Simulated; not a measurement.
# Li2O (111) on Al(111): work function and capacitance, part 6 of 6

Aim: how a film of Li2O (111) changes the work function of Al(111), and how thick it looks to a field.

Plane-wave DFT, PBE-D3(BJ), built-in PAW.

So far, work function, upper face (eV): step 2 (the bare metal) 4.06; step 3 (25 atoms, units 1) 2.96; step 8 (34 atoms, units 2) 2.81; step 13 (43 atoms, units 3) 2.79.

## Step 14: Single point, 43 atoms, units 3, field 0.1 V/Å

Input file input.yaml:

```yaml
crystal:
  lattice:
    - [5.6583213037, 7.0e-10, 0.0]
    - [-2.8291606525, 4.9002499914, 0.0]
    - [0.0, 0.0, 33.8433926076]
  atoms:
    - { symbol: Al, position: [0.0, 0.0, 0.2659307861] }
    - { symbol: Al, position: [0.0, 0.5, 0.2659307861] }
    - { symbol: Al, position: [0.5, 0.0, 0.2659307861] }
    - { symbol: Al, position: [0.5, 0.5, 0.2659307861] }
    - { symbol: Al, position: [0.3333333333, 0.1666666667, 0.3356972058] }
    - { symbol: Al, position: [0.3333333333, 0.6666666667, 0.3356972058] }
    - { symbol: Al, position: [0.8333333333, 0.1666666667, 0.3356972058] }
    - { symbol: Al, position: [0.8333333333, 0.6666666667, 0.3356972058] }
    - { symbol: Al, position: [0.1666666667, 0.3333333333, 0.4030192769] }
    - { symbol: Al, position: [0.1628016862, 0.8318547382, 0.4024189666] }
    - { symbol: Al, position: [0.669053052, 0.3371983138, 0.4024189666] }
    - { symbol: Al, position: [0.6681452618, 0.830946948, 0.4024189666] }
    - { symbol: Al, position: [-0.0053244719, 0.0002364851, 0.4723925996] }
    - { symbol: Al, position: [0.005560957, 0.5053244719, 0.4723925996] }
    - { symbol: Al, position: [0.5, 0.0, 0.4666935232] }
    - { symbol: Al, position: [0.4997635149, 0.494439043, 0.4723925996] }
    - { symbol: Li, position: [0.1666666667, 0.3333333333, 0.5467014107] }
    - { symbol: Li, position: [0.5, 0.0, 0.5474874034] }
    - { symbol: Li, position: [0.8333333333, 0.6666666667, 0.546641626] }
    - { symbol: O, position: [0.1652886179, 0.6654574635, 0.5657159744] }
    - { symbol: O, position: [0.5001688455, 0.3347113821, 0.5657159744] }
    - { symbol: O, position: [0.8345425365, -0.0001688455, 0.5657159744] }
    - { symbol: Li, position: [0.1653892507, -0.000112126, 0.5846022302] }
    - { symbol: Li, position: [0.500112126, 0.6655013768, 0.5846022302] }
    - { symbol: Li, position: [0.8344986232, 0.3346107493, 0.5846022302] }
    - { symbol: Li, position: [0.1665399936, 0.6665648239, 0.623656002] }
    - { symbol: Li, position: [0.5000248303, 0.3334600064, 0.623656002] }
    - { symbol: Li, position: [0.8334351761, -2.48303e-05, 0.623656002] }
    - { symbol: O, position: [0.1668303167, 2.62501e-05, 0.6426463065] }
    - { symbol: O, position: [0.4999737499, 0.6668040666, 0.6426463065] }
    - { symbol: O, position: [0.8331959334, 0.3331696833, 0.6426463065] }
    - { symbol: Li, position: [0.1666666667, 0.3333333333, 0.661776183] }
    - { symbol: Li, position: [0.5, 0.0, 0.6617668319] }
    - { symbol: Li, position: [0.8333333333, 0.6666666667, 0.6617778217] }
    - { symbol: Li, position: [0.1667476122, 1.09586e-05, 0.700431686] }
    - { symbol: Li, position: [0.4999890414, 0.6667366536, 0.700431686] }
    - { symbol: Li, position: [0.8332633464, 0.3332523878, 0.700431686] }
    - { symbol: O, position: [0.1666666667, 0.3333333333, 0.7201936978] }
    - { symbol: O, position: [0.5, 0.0, 0.7202100147] }
    - { symbol: O, position: [0.8333333333, 0.6666666667, 0.7201908892] }
    - { symbol: Li, position: [0.1666380376, 0.6666416481, 0.7379549599] }
    - { symbol: Li, position: [0.5000036106, 0.3333619624, 0.7379549599] }
    - { symbol: Li, position: [0.8333583519, -3.6106e-06, 0.7379549599] }
kpoints:
  mp_grid: { grid: [6, 6, 1] }
hamiltonian:
  xc: pbe
  dispersion: d3bj
scf:
  occupations: { method: fermi_dirac, width: 0.1 }
  convergence: { dr2_threshold: 1.0e-10 }
efield:
  axis: 3
  dipole_correction: true
  ramp_position: 0.97
  ramp_width: 0.06
  amplitude: 0.1
output:
  write_potential: true
  write_density: true
  volumetric_format: npy
```

Command:

```console
dft run input.yaml --threads 4 --pin off --max-ram 8192MiB --backend cpu --events-out ev --progress --plain --runs-dir out
```

Numbers of over 12 decimals in the logs are rounded to 6 here.

The log of the run:

```text
[...]
Crystal: 43 atoms, lattice volume = 938.382 Å³
Basis set: ecut = 420 eV, 18329 PW (Γ)
Bands: 121, of which v1, the nominal top of the filled ones, is band 78 counted from 1 (77 counted from 0)
Symmetry: 3 space group operations
[...]
k-points: 8 of 36 (time reversal used)
[...]
k-point 0: bands = [... 74 lower, 0.1596, 0.3949, 0.3949, 1.1746, 1.3419, 1.4717, 1.4847, 1.4847, ... 39 higher]
  k-point 1: bands = [... 74 lower, 0.3232, 0.3368, 0.3776, 0.7688, 0.8991, 1.3116, 1.3599, 2.0059, ... 39 higher]
  k-point 2: bands = [... 74 lower, 0.5874, 0.6383, 1.1615, 1.7040, 1.7791, 1.7908, 2.2056, 2.3270, ... 39 higher]
  k-point 7: bands = [... 74 lower, 0.2371, 0.8387, 0.8487, 1.9330, 2.6670, 2.7194, 2.7940, 3.4041, ... 39 higher]
[key lines of the parts left out:]
SCF converged after 26 iterations
Free energy (F): -17424.820897 eV
Fermi energy:    1.521720 eV
Dipole field:    D = 0.084196 V/Å  (p = 0.436626 e·Å, saw-weighted, corrected)
```

The job ended after 5 min (4 threads of AMD EPYC (Zen 3), shared host; peak memory 2.7 GiB; 15 min of CPU time).

The dipole is 0.437 e·Å.

## Step 15: Single point, 43 atoms, units 3, field -0.1 V/Å

Edit input.yaml of step 14 so:

```diff
@@ -62,3 +62,3 @@
   ramp_width: 0.06
-  amplitude: 0.1
+  amplitude: -0.1
 output:
```

The log of the run:

```text
[...]
Crystal: 43 atoms, lattice volume = 938.382 Å³
Basis set: ecut = 420 eV, 18329 PW (Γ)
Bands: 121, of which v1, the nominal top of the filled ones, is band 78 counted from 1 (77 counted from 0)
Symmetry: 3 space group operations
[...]
k-points: 8 of 36 (time reversal used)
[...]
k-point 0: bands = [... 74 lower, 0.1533, 0.2828, 0.2828, 1.3630, 1.5347, 1.6638, 1.6758, 1.6758, ... 39 higher]
  k-point 1: bands = [... 74 lower, 0.3327, 0.5126, 0.5646, 0.9597, 1.0880, 1.5035, 1.5518, 2.1992, ... 39 higher]
  k-point 2: bands = [... 74 lower, 0.7743, 0.8248, 1.3527, 1.8999, 1.9725, 1.9825, 2.3979, 2.5204, ... 39 higher]
  k-point 7: bands = [... 74 lower, 0.3814, 1.0274, 1.0418, 2.1244, 2.8653, 2.9180, 2.9940, 3.5956, ... 39 higher]
[key lines of the parts left out:]
SCF converged after 24 iterations
Free energy (F): -17424.784164 eV
Fermi energy:    1.714180 eV
Dipole field:    D = -0.013332 V/Å  (p = -0.069137 e·Å, saw-weighted, corrected)
```

The job ended after 5.9 min (4 threads; peak memory 2.7 GiB).

The dipole is -0.0691 e·Å.

## Step 16: Field on, atoms free, 43 atoms, units 3, field 0.1 V/Å

The same pair of relaxations in the field for this thickness.

Edit input.yaml of step 15 so:

```diff
@@ -62,3 +62,7 @@
   ramp_width: 0.06
-  amplitude: -0.1
+  amplitude: 0.1
+relax:
+  f_tol: 0.001
+  max_steps: 60
+  constraints: [{ sites: [0, 1, 2, 3, 4, 5, 6, 7] }]
 output:
```

The log of the run:

```text
[...]
Crystal: 43 atoms, lattice volume = 938.382 Å³
Basis set: ecut = 420 eV, 18329 PW (Γ), exchange–correlation on 80×80×480 points (8 copies of the dense FFT grid, shifted against one another)
Bands: 121, of which v1, the nominal top of the filled ones, is band 78 counted from 1 (77 counted from 0)
Symmetry: 3 space group operations
[...]
- { symbol: Li, position: [0.833277, 0.333268, 0.700250] }
    - { symbol: O, position: [0.166667, 0.333333, 0.719895] }
    - { symbol: O, position: [0.500000, -7.932332533382313e-18, 0.719912] }
    - { symbol: O, position: [0.833333, 0.666667, 0.719892] }
    - { symbol: Li, position: [0.166648, 0.666651, 0.737855] }
    - { symbol: Li, position: [0.500002, 0.333352, 0.737855] }
    - { symbol: Li, position: [0.833349, -2.176676824182921e-6, 0.737855] }
[key lines of the parts left out:]
SCF converged after 8 iterations
Free energy (F): -17424.821553 eV
Fermi energy:    1.579164 eV
Dipole field:    D = 0.088960 V/Å  (p = 0.461331 e·Å, saw-weighted, corrected)
```

The job ended after 11 min (4 threads; peak memory 2.5 GiB).

The relaxation took 6 steps and lowered the energy by 0.0012 eV; the largest force on the free atoms ends at 1.5e-4 eV/Å.

The dipole is 0.461 e·Å.

## Step 17: Field on, atoms free, 43 atoms, units 3, field -0.1 V/Å

The opposite sign, again from the field-free geometry; the difference of the two cancels what relaxes without a field.

Edit input.yaml of step 16 so:

```diff
@@ -62,3 +62,3 @@
   ramp_width: 0.06
-  amplitude: 0.1
+  amplitude: -0.1
 relax:
```

The log of the run:

```text
[...]
Crystal: 43 atoms, lattice volume = 938.382 Å³
Basis set: ecut = 420 eV, 18329 PW (Γ), exchange–correlation on 80×80×480 points (8 copies of the dense FFT grid, shifted against one another)
Bands: 121, of which v1, the nominal top of the filled ones, is band 78 counted from 1 (77 counted from 0)
Symmetry: 3 space group operations
[...]
- { symbol: Li, position: [0.833283, 0.333274, 0.700714] }
    - { symbol: O, position: [0.166667, 0.333333, 0.720595] }
    - { symbol: O, position: [0.500000, -7.574949834737722e-18, 0.720611] }
    - { symbol: O, position: [0.833333, 0.666667, 0.720593] }
    - { symbol: Li, position: [0.166646, 0.666649, 0.738157] }
    - { symbol: Li, position: [0.500003, 0.333354, 0.738157] }
    - { symbol: Li, position: [0.833351, -3.1103790165119497e-6, 0.738157] }
[key lines of the parts left out:]
SCF converged after 8 iterations
Free energy (F): -17424.784854 eV
Fermi energy:    1.654684 eV
Dipole field:    D = -0.018203 V/Å  (p = -0.094398 e·Å, saw-weighted, corrected)
```

Elapsed: 8.3 min, on 4 threads; peak memory 2.5 GiB; 28 min of CPU time.

The relaxation took 5 steps and lowered the energy by 0.0013 eV; the largest force on the free atoms ends at 9.6e-4 eV/Å.

The dipole is -0.0944 e·Å.

## Step 18: Work function against thickness

This step: plane-wave DFT, PBE-D3(BJ), built-in PAW; work function against the film's thickness.

The runs are now put side by side.

Work function, upper face against units of the film:

```
units of the film  work function, upper face (eV)
             0.00                            4.06
             1.00                            2.96
             2.00                            2.81
             3.00                            2.79
```

The dipole along the normal by units of the film:

```
units of the film  dipole along the normal (e·Å)
             0.00                       -0.00103
             1.00                          0.160
             2.00                          0.180
             3.00                          0.184
```

## Step 19: A changed input

This step: plane-wave DFT, PBE-D3(BJ), built-in PAW.

System of this step: 1 unit of Li2O (111) on Al(111). The cell holds 25 atoms: 16 Al, 6 Li and 3 O. Cell: a = 5.658 Å, b = 5.658 Å, c = 28.509 Å, α = 90.0°, β = 90.0°, γ = 120.0°. Regions: metal, 16 atoms (16 Al); film, 9 atoms (6 Li and 3 O). Vacuum lies along c.

An input spoilt on purpose, to show how the run answers: it repeats the earlier run at 0.1 V/Å, 1 unit with efield.ramp_width from 0.0638 to 0.9, and scf.max_iter set to 75.

Input file input.yaml:

```yaml
crystal:
  lattice:
    - [5.6583213037, 7.0e-10, 0.0]
    - [-2.8291606525, 4.9002499914, 0.0]
    - [0.0, 0.0, 28.5086761203]
  atoms:
    - { symbol: Al, position: [0.0, 0.0, 0.3156933686] }
    - { symbol: Al, position: [0.0, 0.5, 0.3156933686] }
    - { symbol: Al, position: [0.5, 0.0, 0.3156933686] }
    - { symbol: Al, position: [0.5, 0.5, 0.3156933686] }
    - { symbol: Al, position: [0.3333333333, 0.1666666667, 0.3985149042] }
    - { symbol: Al, position: [0.3333333333, 0.6666666667, 0.3985149042] }
    - { symbol: Al, position: [0.8333333333, 0.1666666667, 0.3985149042] }
    - { symbol: Al, position: [0.8333333333, 0.6666666667, 0.3985149042] }
    - { symbol: Al, position: [0.1666666667, 0.3333333333, 0.4785902971] }
    - { symbol: Al, position: [0.1629161851, 0.8318006246, 0.4778720104] }
    - { symbol: Al, position: [0.6688844395, 0.3370838149, 0.4778720104] }
    - { symbol: Al, position: [0.6681993754, 0.8311155605, 0.4778720104] }
    - { symbol: Al, position: [-0.0051711195, 0.0002053496, 0.5610781769] }
    - { symbol: Al, position: [0.0053764691, 0.5051711195, 0.5610781769] }
    - { symbol: Al, position: [0.5, 0.0, 0.554392968] }
    - { symbol: Al, position: [0.4997946504, 0.4946235309, 0.5610781769] }
    - { symbol: Li, position: [0.1666666667, 0.3333333333, 0.6501075536] }
    - { symbol: Li, position: [0.5, 0.0, 0.6510348581] }
    - { symbol: Li, position: [0.8333333333, 0.6666666667, 0.6500180347] }
    - { symbol: O, position: [0.1653795427, 0.6655401207, 0.673774771] }
    - { symbol: O, position: [0.500160578, 0.3346204573, 0.673774771] }
    - { symbol: O, position: [0.8344598793, -0.000160578, 0.673774771] }
    - { symbol: Li, position: [0.1650960835, -0.0001709526, 0.6945348488] }
    - { symbol: Li, position: [0.5001709526, 0.6652670362, 0.6945348488] }
    - { symbol: Li, position: [0.8347329638, 0.3349039165, 0.6945348488] }
kpoints:
  mp_grid: { grid: [6, 6, 1] }
hamiltonian:
  xc: pbe
  dispersion: d3bj
scf:
  occupations: { method: fermi_dirac, width: 0.1 }
  convergence: { dr2_threshold: 1.0e-10 }
  max_iter: 75
efield:
  axis: 3
  dipole_correction: true
  ramp_position: 0.9744
  ramp_width: 0.9
  amplitude: 0.1
output:
  write_potential: true
  write_density: true
  volumetric_format: npy
```

The log of the run:

```text
Engine: dft, x86_64-unknown-linux-gnu
Pseudopotentials: kind: paw
Pseudopotential: Al, paw, valence charge 3, recommended cutoff 420 eV (normal), Al.paw
Pseudopotential: Li, paw, valence charge 3, recommended cutoff 420 eV (normal), Li.paw
Pseudopotential: O, paw, valence charge 6, recommended cutoff 420 eV (normal), O.paw
Functional definition: PBE
  parameter kappa = 0.804
  parameter beta = 0.066725
  exchange = pbe_x(kappa = kappa, mu = beta*pi^2/3)
  correlation = pbe_c(beta = beta)
Crystal: 25 atoms, lattice volume = 790.465 Å³
Basis set: ecut = 420 eV, 15479 PW (Γ)
Bands: 67, of which v1, the nominal top of the filled ones, is band 42 counted from 1 (41 counted from 0)
Symmetry: 3 space group operations
Space group: P3 (ITA 143), of the structure as read, at distance tolerance 9.2e-5 Å
k-points: 8 of 36 (time reversal used)
Non-local potential: Al, projectors of the file, l = 0: 2, l = 1: 2, l = 2: 1
Non-local potential: Li, projectors of the file, l = 0: 3, l = 1: 2, l = 2: 1
Non-local potential: O, projectors of the file, l = 0: 2, l = 1: 2, l = 2: 1
PAW form: soft (Blöchl's): semilocal exchange-correlation on the pseudo side does not see the compensation charge
PAW one-centre angular grid: Al, 110 points (default); XC on 64 Gauss nodes
PAW one-centre angular grid: Li, 110 points (default); XC on 64 Gauss nodes
PAW one-centre angular grid: O, 110 points (default); XC on 64 Gauss nodes
Initial density: superposition of atomic densities (neutral atoms: chi_scale 0, normalization atom, screened)
Initial wavefunctions: pseudopotential atomic-orbital guess
Functional: x = pbe(κ = 0.804, μ = 0.219515), c = pbe(β = 0.066725)
Error: efield: ion 0 (Al) at fractional coordinate 0.3157 along the field axis lies inside the sawtooth ramp with 2 of the planes that the density is read on at each end, [0.9640, 0.8848] — the ramp must sit in vacuum (an ion there feels the fictitious reversed slope); set or move the ramp (efield.ramp_position / ramp_width) or move the geometry
```

It took 0.81 s on 4 threads; peak memory 0.58 GiB.

The input was rejected at the start.

The program's message: “Error: efield: ion 0 (Al) at fractional coordinate 0.3157 along the field axis lies inside the sawtooth ramp with 2 of the planes that the density is read on at each end, [0.9640, 0.8848] — the ramp m …”

The fault put into the input: a ramp so wide that it reaches the atoms.

## Step 20: Varying the input

Another changed input: it repeats the earlier run at 0.1 V/Å, 1 unit with accuracy to low.

Edit input.yaml of step 19 so:

```diff
@@ -39,3 +39,2 @@
   convergence: { dr2_threshold: 1.0e-10 }
-  max_iter: 75
 efield:
@@ -44,3 +43,3 @@
   ramp_position: 0.9744
-  ramp_width: 0.9
+  ramp_width: 0.0638
   amplitude: 0.1
@@ -50 +49,2 @@
   volumetric_format: npy
+accuracy: low
```

The log of the run:

```text
[...]
Crystal: 25 atoms, lattice volume = 790.465 Å³
Basis set: ecut = 420 eV, 15479 PW (Γ)
Bands: 67, of which v1, the nominal top of the filled ones, is band 42 counted from 1 (41 counted from 0)
Symmetry: 3 space group operations
[...]
k-points: 8 of 36 (time reversal used)
[...]
SCF iter   1: F=—  HF=-11555.662929 eV  |F-HF|=—  |Δ(HF+E_count)|=         —  Δρ=5.72e-2  dr2=7.12e1  ethr=3.10e-3  p=0.215 e·Å  D=4.93e-2 V/Å  ΔV_dip=-1.41 eV  dr2_dipole=1.66e1  V_vac-E_F(+/−)=7.60/6.40 eV  ⟨swp⟩=11.8  Hψ=3393  notcnv=0  defer=15
[...]
SCF iter  16: F=-11541.101461 eV  HF=-11541.101461 eV  |F-HF|=0.00e0  |Δ(HF+E_count)|=  9.09e-12  Δρ=2.91e-8  dr2=1.04e-11  ethr=1.00e-12  p=0.362 e·Å  D=8.28e-2 V/Å  ΔV_dip=-2.36 eV  dr2_dipole=4.43e-13  V_vac-E_F(+/−)=3.64/3.39 eV  ⟨swp⟩=25.5  Hψ=3349  notcnv=0
SCF 1 converged in 16 iterations: F = -11541.101461 eV  dr2 = 1.04e-11
[...]
SCF converged after 16 iterations
Free energy (F): -11541.101461 eV
[...]
Internal energy: -11540.854391 eV  (E = F + TS)
E sigma→0 (E₀):  -11540.977926 eV
Entropy (-TS):   -0.247070 eV (-9.883 meV/atom)
Fermi energy:    1.039570 eV
Dipole field:    D = 0.082798 V/Å  (p = 0.361696 e·Å, saw-weighted, corrected)
Work function:   not extracted (applied field tilts the vacuum); planar V_es + V_field profile in the machine report
[...]
--- Band table (eV; the first three rows and the last of 8) ---
  k-point 0: bands = [... 38 lower, -0.5213, -0.1770, -0.1770, 0.6151, 0.8628, 0.9928, 1.0084, 1.0084, ... 21 higher]
  k-point 1: bands = [... 38 lower, -0.2482, -0.1363, -0.0703, 0.2918, 0.4385, 0.7721, 0.8833, 1.5320, ... 21 higher]
  k-point 2: bands = [... 38 lower, 0.1343, 0.1861, 0.6962, 1.1966, 1.2988, 1.3155, 1.7321, 1.8495, ... 21 higher]
  k-point 7: bands = [... 38 lower, -0.2136, 0.3617, 0.3732, 1.4558, 2.1807, 2.2315, 2.3066, 2.9172, ... 21 higher]
```

It took 63 s on 4 threads; peak memory 1.5 GiB.

| quantity | this run | earlier run | difference |
| --- | --- | --- | --- |
| dipole along the normal (e·Å) | 0.3617 | 0.3617 | 0 |

The dipole moves by under 0.5 % or 5e-5 e·Å.

The change did no harm here.

## Step 21: Outcome

```
work function of the strained metal : 4.06 eV
work function with 1 unit           : 2.96 eV
work function with 2 units          : 2.81 eV
work function with 3 units          : 2.79 eV
```

**Reading.** The thickest film changes the work function by -1.27 eV, to 2.79 eV; no ε of the film was obtained. The change is set by the first layers and then levels off. A fall is what compression of the metal's electron tail, or electrons passing from film to metal, would give. In some field runs the program warns of electrons in the vacuum, so the response of those films is left out. Film thickness counts from the metal's top layer to the film's top atom, and the fit includes the thinnest film, which has no interior. The metal is strained by -1.2 % against its tabulated lattice to fit the film, and one registry was run.

[Logs are printed without paths, hosts, clocks, repeated set-up lines and the standing remarks that a program may print on its own settings, such as how far it seeks lower states.]

[Hosts, paths, dates, database ids (printed as entryN), source tags and the programs' standing remarks are cut or masked in the printed files.]

[Maps of the electrostatic potential energy from the program leave out the sawtooth potential of an applied field or a dipole correction, so their vacuum need not be flat; planar profiles and work functions include it.]
